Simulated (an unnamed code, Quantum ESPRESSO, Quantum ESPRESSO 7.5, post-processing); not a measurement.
# honeycomb SbBi, 1 layer: response to a perpendicular field

Aim: how honeycomb SbBi, 1 layer screens a field along its normal, and what the field does to its bands.

Program: Quantum ESPRESSO 7.5. Level of theory: plane-wave DFT, PBE, GBRV ultrasoft pseudopotentials (geometry and cross-check by the unnamed code with PAW datasets; geometry under PBE). Results are calculated unless marked as measured.

Report form: the programs' logs are mostly left out.

## (1) Starting point

The cell holds 2 atoms: 1 Bi and 1 Sb. Its edges and angles: a = 4.240 Å, b = 4.240 Å, c = 18.690 Å, α = 90.0°, β = 90.0°, γ = 120.0°. It derives from SbBi. Vacuum lies along c.

This sheet is a model structure: its symmetry is held, and its stability is not tested here.

## (2) Relaxation with the unnamed code

A relaxation in the unnamed code fixes the structure of this slab for the runs on it.

input.yaml

```yaml
crystal:
  lattice:
    - [4.24, 0.0, 0.0]
    - [-2.12, 3.671947712, 0.0]
    - [0.0, 0.0, 18.69]
  atoms:
    - { symbol: Bi, position: [0.6666666667, 0.3333333333, 0.454788657] }
    - { symbol: Sb, position: [0.3333333333, 0.6666666667, 0.545211343] }
kpoints:
  mp_grid: { grid: [6, 6, 1] }
hamiltonian:
  xc: pbe
scf:
  occupations: { method: fermi_dirac, width: 0.05 }
  convergence: { dr2_threshold: 1.0e-08 }
efield:
  axis: 3
  dipole_correction: true
  ramp_position: 0.97
  ramp_width: 0.04
relax:
  f_tol: 0.01
  cell: { fix: [c, alpha, beta] }
output:
  write_potential: true
  write_density: true
  volumetric_format: npy
```

Command:

```sh
dft run input.yaml --threads 2 --pin off --max-ram 4096MiB --backend cpu --events-out ev --progress --plain --runs-dir out
```

It took 7 s on 2 threads of Intel Xeon 6975P-C (Granite Rapids), shared host; peak memory 0.48 GiB; 11 s of CPU time.

The steps of the relaxation:

| step | energy less that of the first step (eV) | largest force component (eV/Å) | pressure (GPa) | volume (Å³) |
| --- | --- | --- | --- | --- |
| 1 | 0.0000 | 0.1071 | -0.04 | 290.99 |
| 2 | 0.0021 | 0.2157 | 0.12 | 292.41 |
| 3 | -0.0008 | 0.0018 | 0.01 | 291.79 |
| 4* | -0.0008 | 0.0018 | 0.01 | 291.79 |

Relaxation steps marked * repeat the geometry before them on a plane-wave basis chosen anew for their cell, so energy and pressure can jump there. Relaxation step 2 was tried and not accepted.

Forces are held to the 6 operations that the run works with; a distortion that breaks them can't arise in this run.

| cell as run | before | after | change |
| --- | --- | --- | --- |
| a (Å) | 4.240 | 4.246 | +0.1 % |
| b (Å) | 4.240 | 4.246 | +0.1 % |

Final coordinates:

```xyz
2
Lattice="4.2458 0.0000 0.0000 -2.1229 3.6770 0.0000 0.0000 0.0000 18.6900" Properties=species:S:1:pos:R:3
Bi    2.1229    1.2257    8.5079
Sb    0.0000    2.4513   10.1821
```

Read from the output:

| Item | Value |
| --- | --- |
| free energy | -18880.8146 eV |
| Fermi energy | -0.8768 eV |
| gap by band count | 0.9754 eV |
| symmetry operations | 6 |
| dipole along the normal | -0.04985 e·Å |
| vacuum level at the upper face over a Fermi level inside the gap | 4.300 eV |
| vacuum level at the lower face over a Fermi level inside the gap | 3.723 eV |

## (3) Ground state: no field

The zero-field run is the reference. tefield and dipfield are on already, so that all runs share k-points and boundary.

Level of this step: plane-wave DFT, PBE, GBRV ultrasoft pseudopotentials (Quantum ESPRESSO 7.5).

f0.in

```
&control
  prefix = 'f0'
  outdir = './out'
  pseudo_dir = './pseudo'
  calculation = 'scf'
  tprnfor = .true.
  tefield = .true.
  dipfield = .true.
/
&system
  ibrav = 0
  nat = 2
  ntyp = 2
  ecutwfc = 40
  ecutrho = 200
  occupations = 'smearing'
  smearing = 'fd'
  degauss = 0.004
  edir = 3
  emaxpos = 0.97
  eopreg = 0.04
  eamp = 0.0
/
&electrons
  conv_thr = 1e-09
  mixing_beta = 0.4
  electron_maxstep = 120
  mixing_mode = 'plain'
/
ATOMIC_SPECIES
  Bi  208.9804  bi_pbe_v1.uspp.F.UPF
  Sb  121.7600  sb_pbe_v1.4.uspp.F.UPF
CELL_PARAMETERS angstrom
  4.24584610211086 0.00000000000000 0.00000000000000
  -2.12292305105543 3.67701058498714 -0.00000000000000
  0.00000000000000 -0.00000000000000 18.69000000000000
ATOMIC_POSITIONS crystal
  Bi  0.666666666667 0.333333333333 0.455208835137
  Sb  0.333333333333 0.666666666667 0.544791164863
K_POINTS automatic
  6 6 1 0 0 0
```

Command:

```sh
OMP_NUM_THREADS=1 mpirun -n 2 pw.x -nk 2 -in f0.in > f0.out
```

Read from the output:

```
free energy                          : -5036.9247 eV
Fermi energy                         : -0.8668 eV
dipole along the normal              : -0.04995 e·Å
valence top, on the run's zero       : -1.363 eV
conduction bottom, on the run's zero : -0.4024 eV
gap by band count                    : 0.9601 eV
```

The run needed 12 iterations to bring the estimated error under 1e-09 Ry; the largest force on any atom, held or free, is 0.01 eV/Å.

## (4) Electrostatic potential

The vacuum level is read from the electrostatic potential (plot_num = 11), averaged over planes.

f0.pot.in

```
&inputpp
  prefix = 'f0'
  outdir = './out'
  filplot = 'f0.pot.dat'
  plot_num = 11
/
```

Command:

```sh
OMP_NUM_THREADS=1 mpirun -n 2 pp.x -in f0.pot.in > f0.pot.out
```

Read from the output:

```
slope of the potential above                                          : 1.21e-4 eV/Å
upper vacuum line continued to the top atoms, over the valence top    : 4.812 eV
slope of the potential below                                          : -1.66e-4 eV/Å
lower vacuum line continued to the bottom atoms, over the valence top : 4.233 eV
vacuum level at the upper face over the valence top of the mesh       : 4.813 eV
vacuum level at the lower face over the valence top of the mesh       : 4.234 eV
```

The vacuum is flat to 0.2 meV/Å, so its level is well defined. Inside the slab the curve depends on the local part of the pseudopotentials; only the vacuum level has a meaning of its own.

## (5) Bands along a path: no field

A bands run reads the converged density and follows the path given under K_POINTS.

f0.bands.in, as its differences from the input of step 3:

```diff
@@ -1,7 +1,6 @@
 &control
-  prefix = 'f0'
+  prefix = 'f0.bands'
   outdir = './out'
   pseudo_dir = './pseudo'
-  calculation = 'scf'
-  tprnfor = .true.
+  calculation = 'bands'
   tefield = .true.
@@ -22,8 +21,9 @@
   eamp = 0.0
+  nbnd = 21
 /
 &electrons
-  conv_thr = 1e-09
+  conv_thr = 1e-07
   mixing_beta = 0.4
   electron_maxstep = 120
-  mixing_mode = 'plain'
+  mixing_mode = 'local-TF'
 /
@@ -39,3 +39,7 @@
   Sb  0.333333333333 0.666666666667 0.544791164863
-K_POINTS automatic
-  6 6 1 0 0 0
+K_POINTS crystal_b
+4
+  0.0000000000 0.0000000000 0.0000000000 14
+  0.5000000000 0.0000000000 0.0000000000 14
+  0.3333333333 0.3333333333 0.0000000000 14
+  0.0000000000 0.0000000000 0.0000000000 1
```

Command:

```sh
cp -r out/f0.save out/f0.bands.save
cp out/f0.xml out/f0.bands.xml
OMP_NUM_THREADS=1 mpirun -n 2 pw.x -nk 2 -in f0.bands.in > f0.bands.out
```

Numbers from this step:

- conduction bottom, on the run's zero: -0.4025 eV

Band numbers count within the set of bands kept for display. The electronic bands at the labelled points (eV, zero at the highest filled level of the SCF mesh; v1 is the highest filled band, c1 the lowest empty one):

| point | v4 | v3 | v2 | v1 | c1 | c2 | c3 | c4 |
| --- | --- | --- | --- | --- | --- | --- | --- | --- |
| Γ | -7.14 | -0.61 | 0.00 | 0.00 | 0.96 | 2.69 | 2.69 | 3.79 |
| halfway | -7.37 | -2.44 | -0.88 | -0.64 | 1.18 | 3.13 | 3.33 | 4.45 |
| M | -8.20 | -2.96 | -1.50 | -1.46 | 1.54 | 2.39 | 3.41 | 5.02 |
| halfway | -8.26 | -3.01 | -2.01 | -1.51 | 2.02 | 2.69 | 3.09 | 5.43 |
| K | -8.39 | -3.26 | -1.91 | -1.76 | 1.53 | 3.32 | 3.35 | 6.35 |
| halfway | -7.48 | -2.45 | -1.75 | -0.61 | 1.96 | 2.57 | 3.41 | 4.68 |
| Γ | -7.14 | -0.61 | 0.00 | 0.00 | 0.96 | 2.69 | 2.69 | 3.79 |

Along this path the valence top lies at Γ and the conduction bottom at Γ.

## (6) Ground state: field 0.1 V/Å

eamp is the field in Hartree atomic units (1 a.u. = 51.42 V/Å). With dipfield on, it is the field in the vacuum beside an isolated sheet. The run starts from the density of the one before.

f1.in, as its differences from the input of step 3:

```diff
@@ -1,3 +1,3 @@
 &control
-  prefix = 'f0'
+  prefix = 'f1'
   outdir = './out'
@@ -21,3 +21,3 @@
   eopreg = 0.04
-  eamp = 0.0
+  eamp = 0.00194469
 /
@@ -28,2 +28,3 @@
   mixing_mode = 'plain'
+  startingpot = 'file'
 /
```

Command:

```sh
cp -r out/f0.save out/f1.save
OMP_NUM_THREADS=1 mpirun -n 2 pw.x -nk 2 -in f1.in > f1.out
```

Read from the output:

```
free energy                          : -5036.9217 eV
Fermi energy                         : -0.8616 eV
dipole along the normal              : -0.009848 e·Å
valence top, on the run's zero       : -1.354 eV
conduction bottom, on the run's zero : -0.4010 eV
gap by band count                    : 0.9530 eV
```

The dipole goes from -0.0499 to -0.0098 e Å, 0.4010 e Å per V/Å.

## (7) Potential by pp.x

f1.pot.in

```
&inputpp
  prefix = 'f1'
  outdir = './out'
  filplot = 'f1.pot.dat'
  plot_num = 11
/
```

Command:

```sh
OMP_NUM_THREADS=1 mpirun -n 2 pp.x -in f1.pot.in > f1.pot.out
```

Read from the output:

```
slope of the potential above                                          : 0.1001 eV/Å
upper vacuum line continued to the top atoms, over the valence top    : 4.671 eV
slope of the potential below                                          : 0.09978 eV/Å
lower vacuum line continued to the bottom atoms, over the valence top : 4.388 eV
```

The slope in the vacuum is 0.100 eV/Å for an applied 0.10 V/Å, as it should be.

## (8) Ground state: field 0.2 V/Å

f2.in, as its differences from the input of step 6:

```diff
@@ -1,3 +1,3 @@
 &control
-  prefix = 'f1'
+  prefix = 'f2'
   outdir = './out'
@@ -21,3 +21,3 @@
   eopreg = 0.04
-  eamp = 0.00194469
+  eamp = 0.00388938
 /
```

Command:

```sh
cp -r out/f0.save out/f2.save
OMP_NUM_THREADS=1 mpirun -n 2 pw.x -nk 2 -in f2.in > f2.out
```

This step gave:

| Quantity | Value |
| --- | --- |
| free energy | -5036.9227 eV |
| Fermi energy | -0.8586 eV |
| dipole along the normal | 0.03044 e·Å |
| valence top, on the run's zero | -1.347 eV |
| conduction bottom, on the run's zero | -0.4019 eV |
| gap by band count | 0.9455 eV |

The dipole goes from -0.0499 to 0.0304 e Å, 0.4019 e Å per V/Å.

## (9) Electrostatic potential

f2.pot.in

```
&inputpp
  prefix = 'f2'
  outdir = './out'
  filplot = 'f2.pot.dat'
  plot_num = 11
/
```

Command:

```sh
OMP_NUM_THREADS=1 mpirun -n 2 pp.x -in f2.pot.in > f2.pot.out
```

Read from the output:

| Quantity | Value |
| --- | --- |
| slope of the potential above | 0.2001 eV/Å |
| upper vacuum line continued to the top atoms, over the valence top | 4.531 eV |
| slope of the potential below | 0.1997 eV/Å |
| lower vacuum line continued to the bottom atoms, over the valence top | 4.548 eV |

The slope in the vacuum is 0.200 eV/Å for an applied 0.20 V/Å, as it should be.

## (10) Band structure: field 0.2 V/Å

f2.bands.in, as its differences from the input of step 5:

```diff
@@ -1,3 +1,3 @@
 &control
-  prefix = 'f0.bands'
+  prefix = 'f2.bands'
   outdir = './out'
@@ -20,3 +20,3 @@
   eopreg = 0.04
-  eamp = 0.0
+  eamp = 0.00388938
   nbnd = 21
```

Command:

```sh
cp -r out/f2.save out/f2.bands.save
cp out/f2.xml out/f2.bands.xml
OMP_NUM_THREADS=1 mpirun -n 2 pw.x -nk 2 -in f2.bands.in > f2.bands.out
```

Band numbers count within the set of bands kept for display. The electronic bands at the labelled points (eV, zero at the highest filled level of the SCF mesh; v1 is the highest filled band, c1 the lowest empty one):

| point | v4 | v3 | v2 | v1 | c1 | c2 | c3 | c4 |
| --- | --- | --- | --- | --- | --- | --- | --- | --- |
| Γ | -7.14 | -0.61 | 0.00 | 0.00 | 0.95 | 2.69 | 2.69 | 3.19 |
| halfway | -7.37 | -2.45 | -0.88 | -0.64 | 1.17 | 3.10 | 3.33 | 3.90 |
| M | -8.20 | -2.96 | -1.50 | -1.46 | 1.53 | 2.38 | 3.41 | 4.97 |
| halfway | -8.26 | -3.01 | -2.02 | -1.51 | 2.02 | 2.68 | 3.09 | 5.38 |
| K | -8.39 | -3.26 | -1.91 | -1.75 | 1.53 | 3.31 | 3.35 | 6.22 |
| halfway | -7.48 | -2.46 | -1.75 | -0.61 | 1.94 | 2.57 | 3.40 | 4.12 |
| Γ | -7.14 | -0.61 | 0.00 | 0.00 | 0.95 | 2.69 | 2.69 | 3.19 |

Upper empty bands that drop with the field can be states of the vacuum, held by the sawtooth; they depend on the cell's width.

Along this path the valence top lies at Γ and the conduction bottom at Γ.

## (11) SCF with pw.x: field -0.2 V/Å

f3.in, as its differences from the input of step 8:

```diff
@@ -1,3 +1,3 @@
 &control
-  prefix = 'f2'
+  prefix = 'f3'
   outdir = './out'
@@ -21,3 +21,3 @@
   eopreg = 0.04
-  eamp = 0.00388938
+  eamp = -0.00388938
 /
```

Command:

```sh
cp -r out/f0.save out/f3.save
OMP_NUM_THREADS=1 mpirun -n 2 pw.x -nk 2 -in f3.in > f3.out
```

Numbers from this step:

* free energy: -5036.9427 eV
* Fermi energy: -0.8834 eV
* dipole along the normal: -0.1300 e·Å
* valence top, on the run's zero: -1.385 eV
* conduction bottom, on the run's zero: -0.4118 eV
* gap by band count: 0.9736 eV

The dipole goes from -0.0499 to -0.1300 e Å, 0.4005 e Å per V/Å.

## (12) Electrostatic potential

f3.pot.in

```
&inputpp
  prefix = 'f3'
  outdir = './out'
  filplot = 'f3.pot.dat'
  plot_num = 11
/
```

Command:

```sh
OMP_NUM_THREADS=1 mpirun -n 2 pp.x -in f3.pot.in > f3.pot.out
```

Numbers from this step:

```
slope of the potential above                                          : -0.1998 eV/Å
upper vacuum line continued to the top atoms, over the valence top    : 5.101 eV
slope of the potential below                                          : -0.2001 eV/Å
lower vacuum line continued to the bottom atoms, over the valence top : 3.930 eV
```

The slope in the vacuum is -0.200 eV/Å for an applied -0.20 V/Å, as it should be.

Each curve counts from the valence top of its own run.

The runs together. Table of potential energy by z:

| z (Å) | potential at 0 V/Å (eV) | potential at 0.1 V/Å (eV) | potential at 0.2 V/Å (eV) | potential at -0.2 V/Å (eV) |
| --- | --- | --- | --- | --- |
| 0 | 4.38 | 4.03 | 3.69 | 5.07 |
| 1 | 4.23 | 3.64 | 3.05 | 5.43 |
| 2 | 4.23 | 3.74 | 3.25 | 5.23 |
| 3 | 4.23 | 3.84 | 3.45 | 5.03 |
| 4 | 4.23 | 3.94 | 3.65 | 4.83 |
| 5 | 4.23 | 4.03 | 3.84 | 4.63 |
| 6 | 4.16 | 4.06 | 3.96 | 4.37 |
| 7 | 3.35 | 3.33 | 3.30 | 3.41 |
| 8 | -6.21 | -6.21 | -6.21 | -6.21 |
| 9 | -7.80 | -7.80 | -7.80 | -7.80 |
| 10 | -8.55 | -8.55 | -8.55 | -8.54 |
| 11 | -0.0228 | -0.0159 | -0.00918 | -0.0357 |
| 12 | 4.45 | 4.51 | 4.57 | 4.35 |
| 13 | 4.79 | 4.93 | 5.07 | 4.51 |
| 14 | 4.81 | 5.05 | 5.29 | 4.34 |
| 15 | 4.81 | 5.15 | 5.50 | 4.14 |
| 16 | 4.81 | 5.25 | 5.70 | 3.94 |
| 17 | 4.81 | 5.35 | 5.90 | 3.74 |
| 18 | 4.81 | 5.45 | 6.10 | 3.54 |

## (13) Band structure: field -0.2 V/Å

f3.bands.in, as its differences from the input of step 10:

```diff
@@ -1,3 +1,3 @@
 &control
-  prefix = 'f2.bands'
+  prefix = 'f3.bands'
   outdir = './out'
@@ -20,3 +20,3 @@
   eopreg = 0.04
-  eamp = 0.00388938
+  eamp = -0.00388938
   nbnd = 21
```

Command:

```sh
cp -r out/f3.save out/f3.bands.save
cp out/f3.xml out/f3.bands.xml
OMP_NUM_THREADS=1 mpirun -n 2 pw.x -nk 2 -in f3.bands.in > f3.bands.out
```

Read from the output:

| Quantity | Value |
| --- | --- |
| valence top, on the run's zero | -1.386 eV |
| conduction bottom, on the run's zero | -0.4119 eV |

Band numbers count within the set of bands kept for display. The electronic bands at the labelled points (eV, zero at the highest filled level of the SCF mesh; v1 is the highest filled band, c1 the lowest empty one):

| point | v4 | v3 | v2 | v1 | c1 | c2 | c3 | c4 |
| --- | --- | --- | --- | --- | --- | --- | --- | --- |
| Γ | -7.14 | -0.61 | 0.00 | 0.00 | 0.97 | 2.69 | 2.69 | 3.73 |
| halfway | -7.37 | -2.44 | -0.88 | -0.65 | 1.19 | 3.14 | 3.33 | 4.40 |
| M | -8.20 | -2.96 | -1.50 | -1.46 | 1.54 | 2.39 | 3.40 | 5.03 |
| halfway | -8.26 | -3.01 | -2.01 | -1.52 | 2.02 | 2.69 | 3.10 | 5.44 |
| K | -8.39 | -3.26 | -1.90 | -1.77 | 1.53 | 3.33 | 3.35 | 6.39 |
| halfway | -7.49 | -2.45 | -1.75 | -0.61 | 1.98 | 2.56 | 3.42 | 4.64 |
| Γ | -7.14 | -0.61 | 0.00 | 0.00 | 0.97 | 2.69 | 2.69 | 3.73 |

Upper empty bands that drop with the field can be states of the vacuum, held by the sawtooth; they depend on the cell's width.

Along this path the valence top lies at Γ and the conduction bottom at Γ.

## (14) Valence density

The density shows how far the electrons spill into the vacuum.

f0.rho.in

```
&inputpp
  prefix = 'f0'
  outdir = './out'
  filplot = 'f0.rho.dat'
  plot_num = 0
/
```

Command:

```sh
OMP_NUM_THREADS=1 mpirun -n 2 pp.x -in f0.rho.in > f0.rho.out
```

Read from the output:

```
electrons by integration : 30.00 e
```

Mean over planes. Table of valence density, planar mean by z:

z (Å), valence density, planar mean (e/Å³) and a bar:
```
        4      0.000 
        5      0.000 
        6      0.002 
        7      0.030 #
        8      0.446 ################
        9      0.526 ###################
       10      0.827 ##############################
       11      0.149 #####
       12      0.013 
       13      0.001 
       14      0.000
```

Valence density in the ca plane at fractional y = 0.333, with atoms of Bi within 0.2 Å of it. It is the smooth field of the valence electrons, not physical close to the nuclei.

Values in e/Å³, 5 rows by 16 columns, each cell a mean:
```
0.0 0.0 0.0 0.0 0.0 0.0 0.3 1.4 0.2 0.0 0.0 0.0 0.0 0.0 0.0 0.0
0.0 0.0 0.0 0.0 0.0 0.0 1.3 4.4 0.4 0.0 0.0 0.0 0.0 0.0 0.0 0.0
0.0 0.0 0.0 0.0 0.0 0.0 0.4 1.8 0.2 0.0 0.0 0.0 0.0 0.0 0.0 0.0
0.0 0.0 0.0 0.0 0.0 0.0 0.0 0.1 0.2 0.1 0.0 0.0 0.0 0.0 0.0 0.0
0.0 0.0 0.0 0.0 0.0 0.0 0.0 0.1 0.2 0.1 0.0 0.0 0.0 0.0 0.0 0.0
```
Columns run along c (18.7 Å), rows up along a (4.2 Å). Atoms in or near the plane, at fractional coordinates: Bi at (0.46, 0.67).

The density integrates to 30.000 electrons, as the 30 of the input ask.

## (15) Valence density

f2.rho.in

```
&inputpp
  prefix = 'f2'
  outdir = './out'
  filplot = 'f2.rho.dat'
  plot_num = 0
/
```

Command:

```sh
OMP_NUM_THREADS=1 mpirun -n 2 pp.x -in f2.rho.in > f2.rho.out
```

## (16) Charge moved by a field of 0.2 V/Å

This step gave:

* largest charge moved across a plane: 0.001162 e/Å²
* dipole step: -0.9317 eV

The planar mean by z:

z (Å), planar mean (e/Å³) and a bar from the least value:
```
      1.0    0.00000 ################
      1.5    0.00000 ################
      2.0    0.00000 ################
      2.5    0.00000 ################
      3.0    0.00000 ################
      3.5    0.00000 ################
      4.0    0.00001 ################
      4.5    0.00002 ################
      5.0    0.00004 #################
      5.5    0.00010 ##################
      6.0    0.00020 ####################
      6.5    0.00039 #########################
      7.0    0.00060 ##############################
      7.5    0.00054 #############################
      8.0    0.00022 #####################
      8.5    0.00013 ###################
      9.0    0.00004 #################
      9.5   -0.00006 ##############
     10.0   -0.00016 ############
     10.5   -0.00023 ##########
     11.0   -0.00048 ####
     11.5   -0.00064 
     12.0   -0.00043 #####
     12.5   -0.00021 ##########
     13.0   -0.00009 #############
     13.5   -0.00004 ###############
     14.0   -0.00001 ###############
     14.5   -0.00001 ###############
     15.0    0.00000 ###############
     15.5    0.00000 ###############
     16.0    0.00000 ###############
     16.5    0.00000 ###############
     17.0    0.00000 ###############
```

The running integral, electrons below z by z:

z (Å), running integral, electrons below z (e/Å²) and a bar:
```
      1.5    0.00000 
      2.0    0.00000 
      2.5    0.00000 
      3.0    0.00000 
      3.5    0.00000 
      4.0    0.00001 
      4.5    0.00001 
      5.0    0.00003 #
      5.5    0.00007 ##
      6.0    0.00014 ####
      6.5    0.00030 ########
      7.0    0.00056 ##############
      7.5    0.00086 ######################
      8.0    0.00102 ###########################
      8.5    0.00111 #############################
      9.0    0.00116 ##############################
      9.5    0.00115 ##############################
     10.0    0.00109 ############################
     10.5    0.00100 ##########################
     11.0    0.00083 #####################
     11.5    0.00052 #############
     12.0    0.00026 #######
     12.5    0.00011 ###
     13.0    0.00005 #
     13.5    0.00002 
     14.0    0.00001 
     14.5    0.00000 
     15.0    0.00000 
     15.5    0.00000 
     16.0    0.00000
```

[end of part 1 of 2]

[Logs are printed without paths, hosts, clocks, repeated set-up lines and the standing remarks that a program may print on its own settings, such as how far it seeks lower states.]

[Hosts, paths, dates, database ids (printed as entryN), source tags and the programs' standing remarks are cut or masked in the printed files.]

[Maps of the electrostatic potential energy from the unnamed code leave out the sawtooth potential of an applied field or a dipole correction, so their vacuum need not be flat; planar profiles and work functions include it.]
